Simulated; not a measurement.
## Simulated STM of 1T-SiSSe on Au(111)

The cell holds 25 atoms: 16 Au, 3 Se, 3 Si and 3 S. Its edges and angles: a = 5.898 Å, b = 5.898 Å, c = 28.990 Å, α = 90.0°, β = 90.0°, γ = 120.0°. Vacuum lies along c.

| Property | Result |
| --- | --- |
| method | plane-wave DFT, PBE-D3(BJ), built-in PAW; Tersoff-Hamann images (and 1 further level or step) |
| program | unnamed code |
| settings of one run | cutoff 420 eV, 12×12×1 k-mesh, Fermi-Dirac occupations, smearing width 0.05 eV, surface 1T-SiSSe on Au(111), biases (-0.3, -1, -2, 0.3, 1, 2) V, heights (3.5) Å, PAW set soft 2 |
| cost | 4 runs, 13 min in all on 4 threads of Arm Neoverse V1, shared host (the runs of this entry) |
| notes | The program’s warnings: xc potential rough in thin density. The metal is strained in the plane to fit the layer, and one registry was run. Spin-orbit coupling is left out, which matters for the bands of elements this heavy. |
| work function | 5.01 eV |
| filled states, sample bias -0.3 V, setpoint the mean density at 3.5 Å | corrugation 0.15 Å, highest 2.0 Å off the nearest upper atom (S) |
| filled states, sample bias -1 V, setpoint the mean density at 3.5 Å | corrugation 0.11 Å, highest over S |
| filled states, sample bias -2 V, setpoint the mean density at 3.5 Å | corrugation 0.22 Å, highest over S |
| empty states, sample bias +0.3 V, setpoint the mean density at 3.5 Å | corrugation 0.26 Å, highest 2.0 Å off the nearest upper atom (S) |
| empty states, sample bias +1 V, setpoint the mean density at 3.5 Å | corrugation 0.12 Å, highest 2.0 Å off the nearest upper atom (S) |
| empty states, sample bias +2 V, setpoint the mean density at 3.5 Å | corrugation 0.048 Å, highest over Si |

The bright spots lie over a site between the upper atoms or, by bias and height, over S in the filled states and over a site between the upper atoms or, by bias and height, over Si in the empty states, with corrugations from 0.048 to 0.26 Å. Between 3 and 5 Å the density falls as exp(−2κz) with κ from 1.05 to 1.39 Å⁻¹, so the current drops by a factor of 8.2 to 16 per ångström.

[Hosts, paths, dates, database ids (printed as entryN), source tags and the programs' standing remarks are cut or masked in the printed files.]
